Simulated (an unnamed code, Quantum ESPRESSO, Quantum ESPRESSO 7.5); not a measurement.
# Thickness dependence of 1T-SnS2

Aim: screening, gap and ionisation potential of 1T-SnS2 against the number of layers.

Main program and level: Quantum ESPRESSO 7.5; plane-wave DFT, PBEsol, GBRV ultrasoft pseudopotentials (geometry by the unnamed code with PAW datasets; geometry under PBE and PBE-D3(BJ)).

## (1) The structure

The cell holds 3 atoms: 2 S and 1 Sn. Its edges and angles: a = 3.700 Å, b = 3.700 Å, c = 18.815 Å, α = 90.0°, β = 90.0°, γ = 120.0°. It derives from SnS2. Vacuum lies along c.

## (2) Relaxation with the unnamed code, 1 layer

The geometry comes first, from a plane-wave PAW code, so that the later runs on this slab share one structure.

Input file input.yaml:

```yaml
crystal:
  lattice:
    - [3.7, 0.0, 0.0]
    - [-1.85, 3.204293994, 0.0]
    - [0.0, 0.0, 18.8151668427]
  atoms:
    - { symbol: S, position: [0.6666666667, 0.3333333333, 0.451763201] }
    - { symbol: Sn, position: [0.0, 0.0, 0.5] }
    - { symbol: S, position: [0.3333333333, 0.6666666667, 0.548236799] }
kpoints:
  mp_grid: { grid: [12, 12, 1] }
hamiltonian:
  xc: pbe
scf:
  occupations: { method: fermi_dirac, width: 0.05 }
  convergence: { dr2_threshold: 1.0e-08 }
efield:
  axis: 3
  dipole_correction: true
  ramp_position: 0.97
  ramp_width: 0.04
relax:
  f_tol: 0.01
  cell: { fix: [c, alpha, beta] }
output:
  write_potential: true
  write_density: true
  volumetric_format: npy
```

The run is started by

```bash
> dft run input.yaml --threads 4 --pin off --max-ram 8192MiB --backend cpu --events-out ev --progress --plain --runs-dir out
```

Numbers of over 12 decimals in the logs are rounded to 6 here.

The log of the run:

```text
Warning: relax.cell: scf.convergence.dr2_threshold = 1e-8 eV is looser than the 3e-10 eV advised for a relaxation that steers and ends on the stress (1e-10 eV for each atom of the cell: 3). What an SCF threshold leaves in a stress goes as its square root, and in the free energy as the threshold itself, and one threshold admits the most on a small cell: [figures from the program's tests cut] Set scf.convergence.dr2_threshold to 3e-10 eV or tighter. The threshold is an SCF's pass mark: one that does not reach it within its budget of iterations ends unconverged, or closes short of it on a stop that the run arms, and scf.convergence.dr2_threshold's page says what that costs each kind of run
Engine: dft, aarch64-unknown-linux-gnu
Pseudopotentials: kind: paw
Pseudopotential: S, paw, valence charge 6, recommended cutoff 420 eV (normal), S.paw
Pseudopotential: Sn, paw, valence charge 14, recommended cutoff 420 eV (normal), Sn.paw
Functional definition: PBE
  parameter kappa = 0.804
  parameter beta = 0.066725
  exchange = pbe_x(kappa = kappa, mu = beta*pi^2/3)
  correlation = pbe_c(beta = beta)
Crystal: 3 atoms, lattice volume = 223.071 Å³
Basis set: ecut = 420 eV, 4383 PW (Γ), exchange–correlation on 50×50×256 points (8 copies of the dense FFT grid, shifted against one another)
Bands: 17, of which v1, the nominal top of the filled ones, is band 13 counted from 1 (12 counted from 0)
Symmetry: 6 space group operations
k-points: 19 of 144 (time reversal used)
Non-local potential: S, projectors of the file, l = 0: 2, l = 1: 2, l = 2: 2
Non-local potential: Sn, projectors of the file, l = 0: 2, l = 1: 2, l = 2: 2, l = 3: 2
PAW form: soft (Blöchl's): semilocal exchange-correlation on the pseudo side does not see the compensation charge
PAW one-centre angular grid: S, 110 points (default); XC on 64 Gauss nodes
PAW one-centre angular grid: Sn, 590 points (default); XC on 64 Gauss nodes
Initial density: superposition of atomic densities (neutral atoms: chi_scale 0, normalization atom), corrected by the library's trained network
Initial wavefunctions: pseudopotential atomic-orbital guess
Functional: x = pbe(κ = 0.804, μ = 0.219515), c = pbe(β = 0.066725)
SCF iter   1: F=—  HF=-7825.867877 eV  |F-HF|=—  |Δ(HF+E_count)|=         —  Δρ=2.54e-3  dr2=2.21e-2  ethr=1.77e-3  p=0.000 e·Å  D=4.06e-5 V/Å  ΔV_dip=-0.00 eV  dr2_dipole=4.43e-9  V_vac-E_F(+/−)=5.21/5.21 eV  ⟨swp⟩=10.9  Hψ=2753  notcnv=0
efield: sawtooth ramp at fractional position 0.9700 (set: `efield.ramp_position`, or a place that a band, a saddle search or an elastic batch's reference lends), width 0.0400; the density the first Hamiltonian is built on has a dipole p = 0.000 e·Å; the dipole correction subtracts the counter field D = 4.06e-5 V/Å, which shifts the + side's vacuum level by -0.00 eV against the − side's; the planar-averaged density in the ramp window peaks in size at 6.5e-6 e/Å³
preconditioner: auto → none  [insulator: Δε(μ)=1.723 eV  Ē_g=17.018 eV  σ=0.050 eV  W_gap=1.00  n_scr=10 (ndim 8)  ℏωp=12.7 eV  f_vac=0.704  D(μ)=0.00/eV (n_scr^D=0)  ε∞_Penn≈1.6]
SCF iter   2: F=—  HF=-7825.859545 eV  |F-HF|=—  |Δ(HF+E_count)|=   8.33e-3  Δρ=9.50e-4  dr2=3.05e-3  ethr=8.49e-5  p=-0.000 e·Å  D=-1.82e-6 V/Å  ΔV_dip=0.00 eV  dr2_dipole=5.61e-9  V_vac-E_F(+/−)=5.01/5.01 eV  ⟨swp⟩=2.5  Hψ=682  notcnv=0
SCF iter   3: F=—  HF=-7825.858742 eV  |F-HF|=—  |Δ(HF+E_count)|=   8.04e-4  Δρ=4.72e-4  dr2=2.93e-4  ethr=1.17e-5  p=0.000 e·Å  D=3.52e-5 V/Å  ΔV_dip=-0.00 eV  dr2_dipole=1.69e-8  V_vac-E_F(+/−)=5.06/5.06 eV  ⟨swp⟩=2.0  Hψ=469  notcnv=0
SCF iter   4: F=—  HF=-7825.859039 eV  |F-HF|=—  |Δ(HF+E_count)|=   2.98e-4  Δρ=9.02e-5  dr2=1.19e-5  ethr=1.13e-6  p=-0.000 e·Å  D=-1.16e-4 V/Å  ΔV_dip=0.00 eV  dr2_dipole=3.07e-7  V_vac-E_F(+/−)=5.05/5.05 eV  ⟨swp⟩=2.1  Hψ=514  notcnv=0
SCF iter   5: F=—  HF=-7825.859151 eV  |F-HF|=—  |Δ(HF+E_count)|=   1.12e-4  Δρ=3.22e-5  dr2=1.39e-5  ethr=4.56e-8  p=0.000 e·Å  D=3.62e-4 V/Å  ΔV_dip=-0.01 eV  dr2_dipole=2.92e-6  V_vac-E_F(+/−)=5.05/5.05 eV  ⟨swp⟩=3.5  Hψ=691  notcnv=0
SCF iter   6: F=—  HF=-7825.859152 eV  |F-HF|=—  |Δ(HF+E_count)|=   1.71e-6  Δρ=1.36e-5  dr2=1.53e-6  ethr=4.56e-8  p=-0.000 e·Å  D=-1.12e-4 V/Å  ΔV_dip=0.00 eV  dr2_dipole=2.90e-7  V_vac-E_F(+/−)=5.05/5.05 eV  ⟨swp⟩=2.8  Hψ=561  notcnv=0
SCF iter   7: F=—  HF=-7825.859193 eV  |F-HF|=—  |Δ(HF+E_count)|=   4.04e-5  Δρ=3.92e-6  dr2=5.85e-8  ethr=5.87e-9  p=-0.000 e·Å  D=-2.06e-5 V/Å  ΔV_dip=0.00 eV  dr2_dipole=9.73e-9  V_vac-E_F(+/−)=5.05/5.05 eV  ⟨swp⟩=2.1  Hψ=388  notcnv=0
SCF iter   8: F=-7825.859193 eV  HF=-7825.859193 eV  |F-HF|=1.37e-10  |Δ(HF+E_count)|=   7.54e-8  Δρ=7.78e-7  dr2=1.95e-9  ethr=3.85e-11  p=-0.000 e·Å  D=-4.50e-6 V/Å  ΔV_dip=0.00 eV  dr2_dipole=3.46e-10  V_vac-E_F(+/−)=5.05/5.05 eV  ⟨swp⟩=11.1  Hψ=2507  notcnv=0
SCF 1 converged in 8 iterations: F = -7825.859193 eV  dr2 = 1.95e-9
  greatest PAW one-centre occupation: 0.994 electrons in one spin orbital (limit 2), on the Sn atom at site 1 (counted from 0), in its partial waves of l = 2
relax step   1: F+E_penalty+E_count = -7825.85919286 eV  Δ(F+E_penalty+E_count) = +0.000e0 eV  max|allowed force component| = 6.203e0 eV/Å  Δτ_max = 0.0000 Å  P = +11.866 GPa  Ω = 223.071 Å³  fix = [c, alpha, beta]  reactions: c +8.090 GPa  (8 SCF iters, accepted)
Crystal: 3 atoms, lattice volume = 230.435 Å³
Basis set: ecut = 420 eV, 4515 PW (Γ), exchange–correlation on 50×50×256 points (8 copies of the dense FFT grid, shifted against one another)
Initial density: handed on by an earlier stage of this run
Initial wavefunctions: those handed on with the density
iter 1 solved again at ethr=6.75e-4 eV; its pass at ethr=3.10e-3 eV (dr2=1.76e-1 eV) is discarded
SCF iter   1: F=—  HF=-7828.223517 eV  |F-HF|=—  |Δ(HF+E_count)|=         —  Δρ=6.80e-3  dr2=1.74e-1  ethr=6.75e-4  p=-0.000 e·Å  D=-4.58e-6 V/Å  ΔV_dip=0.00 eV  dr2_dipole=6.33e-10  V_vac-E_F(+/−)=5.12/5.12 eV  ⟨swp⟩=1.4  Hψ=2670  notcnv=0
efield: sawtooth ramp at fractional position 0.9700 (set: `efield.ramp_position`, or a place that a band, a saddle search or an elastic batch's reference lends), width 0.0400; the density the first Hamiltonian is built on has a dipole p = -0.000 e·Å; the dipole correction subtracts the counter field D = -4.58e-6 V/Å, which shifts the + side's vacuum level by +0.00 eV against the − side's; the planar-averaged density in the ramp window peaks in size at 5.0e-8 e/Å³
[...]
relax step   3: F+E_penalty+E_count = -7829.19900778 eV  Δ(F+E_penalty+E_count) = -1.020e0 eV  max|allowed force component| = 1.651e0 eV/Å  Δτ_max = 0.1945 Å  P = +1.897 GPa  Ω = 230.082 Å³  energy of the carried Pulay correction = -1.209e-3 eV  fix = [c, alpha, beta]  reactions: c +2.994 GPa  (9 SCF iters, accepted)
[...]
relax step   4: F+E_penalty+E_count = -7829.47645844 eV  Δ(F+E_penalty+E_count) = -2.775e-1 eV  max|allowed force component| = 8.240e-2 eV/Å  Δτ_max = 0.1946 Å  P = +0.028 GPa  Ω = 221.482 Å³  energy of the carried Pulay correction = +2.792e-4 eV  fix = [c, alpha, beta]  reactions: c -0.162 GPa  (9 SCF iters, accepted)
[...]
relax step   5: F+E_penalty+E_count = -7829.47790618 eV  Δ(F+E_penalty+E_count) = -1.448e-3 eV  max|allowed force component| = 2.349e-2 eV/Å  Δτ_max = 0.0146 Å  P = +0.060 GPa  Ω = 223.020 Å³  energy of the carried Pulay correction = +8.843e-6 eV  fix = [c, alpha, beta]  reactions: c +0.065 GPa  (7 SCF iters, accepted)
[...]
relax step   6: F+E_penalty+E_count = -7829.47781019 eV  Δ(F+E_penalty+E_count) = +9.599e-5 eV  max|allowed force component| = 1.429e-2 eV/Å  Δτ_max = 0.0016 Å  P = -0.039 GPa  Ω = 223.737 Å³  energy of the carried Pulay correction = -1.165e-4 eV  fix = [c, alpha, beta]  reactions: c -0.015 GPa  (7 SCF iters, accepted)
[...]
relax step   7: F+E_penalty+E_count = -7829.47793401 eV  Δ(F+E_penalty+E_count) = -1.238e-4 eV  max|allowed force component| = 5.240e-5 eV/Å  Δτ_max = 0.0004 Å  P = +0.004 GPa  Ω = 223.389 Å³  energy of the carried Pulay correction = -5.569e-5 eV  fix = [c, alpha, beta]  reactions: c +0.016 GPa  (7 SCF iters, accepted)
Initial wavefunctions: pseudopotential atomic-orbital guess (no wavefunctions were taken with the density)
iter 1 solved again at ethr=1.79e-6 eV; its pass at ethr=3.10e-3 eV (dr2=4.65e-4 eV) is discarded
SCF iter   1: F=—  HF=-7829.477849 eV  |F-HF|=—  |Δ(HF+E_count)|=         —  Δρ=3.25e-6  dr2=1.35e-8  ethr=1.79e-6  p=-0.000 e·Å  D=-3.71e-6 V/Å  ΔV_dip=0.00 eV  dr2_dipole=7.62e-10  V_vac-E_F(+/−)=6.01/6.01 eV  ⟨swp⟩=3.2  Hψ=3029  notcnv=0
efield: sawtooth ramp at fractional position 0.9700 (set: `efield.ramp_position`, or a place that a band, a saddle search or an elastic batch's reference lends), width 0.0400; the density the first Hamiltonian is built on has a dipole p = -0.000 e·Å; the dipole correction subtracts the counter field D = -3.71e-6 V/Å, which shifts the + side's vacuum level by +0.00 eV against the − side's; the planar-averaged density in the ramp window peaks in size at 9.0e-8 e/Å³
eigensolver tolerance schedule: the retry pair's looser diagonalisation over-reported the residual by 34472.28 of it (diagonalisation noise at an unbounded share of the residual, at the tolerance the schedule requests for it); recorded, not acted on — ethr = c·dr2/N_el stays at c = 1.0e-1
preconditioner: auto → none  [insulator: Δε(μ)=1.574 eV  Ē_g=15.885 eV  σ=0.050 eV  W_gap=1.00  n_scr=10 (ndim 8)  ℏωp=12.7 eV  f_vac=0.655  D(μ)=0.00/eV (n_scr^D=0)  ε∞_Penn≈1.6]
SCF iter   2: F=—  HF=-7829.477964 eV  |F-HF|=—  |Δ(HF+E_count)|=   1.16e-4  Δρ=2.56e-6  dr2=3.76e-8  ethr=5.19e-11  p=0.000 e·Å  D=1.39e-5 V/Å  ΔV_dip=-0.00 eV  dr2_dipole=8.52e-9  V_vac-E_F(+/−)=6.01/6.01 eV  ⟨swp⟩=4.4  Hψ=1031  notcnv=0
SCF iter   3: F=—  HF=-7829.477964 eV  |F-HF|=—  |Δ(HF+E_count)|=   6.19e-8  Δρ=1.83e-6  dr2=2.78e-8  ethr=5.19e-11  p=-0.000 e·Å  D=-1.25e-5 V/Å  ΔV_dip=0.00 eV  dr2_dipole=7.20e-9  V_vac-E_F(+/−)=6.01/6.01 eV  ⟨swp⟩=3.0  Hψ=584  notcnv=0
SCF iter   4: F=-7829.477964 eV  HF=-7829.477964 eV  |F-HF|=1.35e-7  |Δ(HF+E_count)|=   6.24e-9  Δρ=1.14e-6  dr2=2.55e-9  ethr=3.85e-11  p=-0.000 e·Å  D=-2.51e-6 V/Å  ΔV_dip=0.00 eV  dr2_dipole=3.20e-10  V_vac-E_F(+/−)=6.01/6.01 eV  ⟨swp⟩=9.4  Hψ=2296  notcnv=0
SCF 8 converged in 4 iterations: F = -7829.477964 eV  dr2 = 2.55e-9
relax step   8: F+E_penalty+E_count = -7829.47796438 eV  Δ(F+E_penalty+E_count) = -3.037e-5 eV  max|allowed force component| = 2.994e-5 eV/Å  Δτ_max = 0.0000 Å  P = -0.012 GPa  Ω = 223.389 Å³  fix = [c, alpha, beta]  reactions: c -0.000 GPa  stress off target by 1.76e-2 GPa on what of the cell is left free  SCF on the basis re-selected at this cell (its energy is not comparable with the rows above)  (4 SCF iters)
basis re-selected at this cell: Δ(F+E_penalty+E_count) = -3.037e-5 eV, ΔP = -0.016 GPa vs the last step (what re-selecting the basis moved, of the pressure what is left beyond the Pulay correction that the steps carried, after the strain that the cell walked since its last selection, with what the two solves' SCF thresholds leave and, on support functions, any second-order correction that the steps lacked; it is no m [...]
WARN: The output density's exchange-correlation potential varies sharply where the density is thin. Do not read a vacuum level from v_tot or v_xc, or from such a field of the output density. On a cell that repeats whose density bears no net charge and no dipole along the vacuum's axis use v_es (v_loc + v_h of the components); under efield.dipole_correction with no amplitude use v_es + v_field, which holds any externa [...]
SCF converged after 4 iterations
Free energy (F): -7829.477964 eV
Harris-Foulkes:  -7829.477964 eV  (|F-HF|=1.35e-7)
Internal energy: -7829.477964 eV  (E = F + TS)
E sigma→0 (E₀):  -7829.477964 eV
Entropy (-TS):   -0.000000 eV (-0.000 meV/atom)
Fermi energy:    -2.013854 eV
Dipole field:    D = 0.000020 V/Å  (p = 0.000025 e·Å, saw-weighted, corrected)
Work function:   Φ+ = 6.0126 eV   Φ− = 6.0130 eV
Levels:          The Fermi level and band energies are counted from a zero that moves with the ramp; work functions are not
--- Per-component energies (eV) ---
  E_band       = -354.856998
  E_kinetic    = 399.061876
  E_local      = -11250.857672  (includes V_loc(G=0)·N_el)
  E_nonlocal   = 26.838089
  E_hartree    = 5556.345685
  E_xc         = -574.010458
  E_vxc        = -267.777088  (∫ρ·V_xc dr)
  E_paw        = -5343.128362  (= ΣΔE_a)
  E_vpaw       = -374.812616  (= ΣTr[D̂ρ^β])
  E_aug_tail   = 0.000003  (compensation charges beyond the density's cutoff)
  E_efield     = 0.000000  (sawtooth field / dipole correction)
  E_vefield    = -0.000099  (∫n·V_field dr)
  E_ewald      = 3356.272874
  E_smearing   = -0.000000  (= −TS)
  E_closure    = -0.000000  (closes the sum)
  Σ components = -7829.477964   (vs F -7829.477964, Δ=0.00e0)
--- Forces (eV/Å), atoms counted from 1 ---
  atom   1  S      0.00000000    -0.00000000    -0.00002156
  atom   2  Sn    -0.00000000     0.00000000     0.00002837
  atom   3  S      0.00000000     0.00000000    -0.00001152
  max |Σ_I F_I| component: 4.71e-6 eV/Å
--- Stress (GPa, compression-positive) ---
       -0.017587       0.000000      -0.000000
       -0.000000      -0.017587      -0.000000
       -0.000000      -0.000000      -0.000012
  P = ⅓ Tr σ = -0.0117 GPa (-0.117 kbar)
--- Band table (eV; the first three rows and the last of 19) ---
  k-point 0: bands = [... 9 lower, -3.3029, -3.3029, -2.9346, -2.9346, -0.5208, 0.9598, 2.5670, 2.5670]
  k-point 1: bands = [... 9 lower, -3.5300, -3.5273, -3.2115, -2.8605, -0.2235, 1.3494, 2.4360, 2.7338]
  k-point 2: bands = [... 9 lower, -3.9379, -3.8545, -3.4495, -2.8338, 0.0191, 1.8007, 2.7804, 3.1334]
  k-point 18: bands = [... 9 lower, -6.2512, -5.8327, -3.3940, -3.3940, -0.1733, 3.3576, 3.3576, 4.6344]
--- Relaxed structure (7 steps of the walk, 7 accepted, 1 SCFs on fresh bases) ---
  F+E_penalty+E_count = -7829.47796438 eV   max|allowed force component| = 2.994e-5 eV/Å   (the final SCF, on the basis selected at the relaxed cell)
  cell:  # Å, volume = 223.3888 Å³
    - [3.702639, 0.0, 0]
    - [-1.851320, 3.206579, 0]
    - [0, 0, 18.8151668427]
  atoms:
    - { symbol: S, position: [0.666667, 0.333333, 0.421448] }
    - { symbol: Sn, position: [0, 0, 0.500000] }
    - { symbol: S, position: [0.333333, 0.666667, 0.578552] }
```

The job ended after 14 s (4 threads of Arm Neoverse V1, shared host; peak memory 0.61 GiB).

Step by step:

```
step  energy less that of the first step (eV)  largest force component (eV/Å)  pressure (GPa)  volume (Å³)
   1                                   0.0000                          6.2031           11.87       223.07
   2                                  -2.3200                          3.5980            5.38       230.44
   3                                  -3.3398                          1.6508            1.90       230.08
   4                                  -3.6173                          0.0824            0.03       221.48
   5                                  -3.6187                          0.0235            0.06       223.02
   6                                  -3.6186                          0.0143           -0.04       223.74
   7                                  -3.6187                          0.0001            0.00       223.39
  8*                                  -3.6188                          0.0000           -0.01       223.39
```

Relaxation steps marked * repeat the geometry before them on a plane-wave basis chosen anew for their cell, so energy and pressure can jump there.

```
cell as run  before  after  change
      a (Å)   3.700  3.703  +0.1 %
      b (Å)   3.700  3.703  +0.1 %
```

The atoms that moved most (Å, along periodic axes as changes of fractional coordinates times the final cell, across vacuum about the mean position):

```
atom     dx     dy      dz  length
  S1  0.000  0.000  -0.570   0.570
  S3  0.000  0.000   0.570   0.570
```

Final coordinates:

```xyz
3
Lattice="3.7026 0.0000 0.0000 -1.8513 3.2066 0.0000 0.0000 0.0000 18.8152" Properties=species:S:1:pos:R:3
S     1.8513    1.0689    7.9296
Sn    0.0000    0.0000    9.4076
S     0.0000    2.1377   10.8856
```

This step gave:

- free energy: -7829.4780 eV
- Fermi energy: -2.014 eV
- gap by band count: 1.574 eV
- symmetry operations: 6
- dipole along the normal: 2.50e-5 e·Å
- vacuum level at the upper face over a Fermi level inside the gap: 6.013 eV
- vacuum level at the lower face over a Fermi level inside the gap: 6.013 eV

[end of part 1 of 8]

[Logs are printed without paths, hosts, clocks, repeated set-up lines and the standing remarks that a program may print on its own settings, such as how far it seeks lower states.]

[Hosts, paths, dates, database ids (printed as entryN), source tags and the programs' standing remarks are cut or masked in the printed files.]

[Maps of the electrostatic potential energy from the unnamed code leave out the sawtooth potential of an applied field or a dipole correction, so their vacuum need not be flat; planar profiles and work functions include it.]
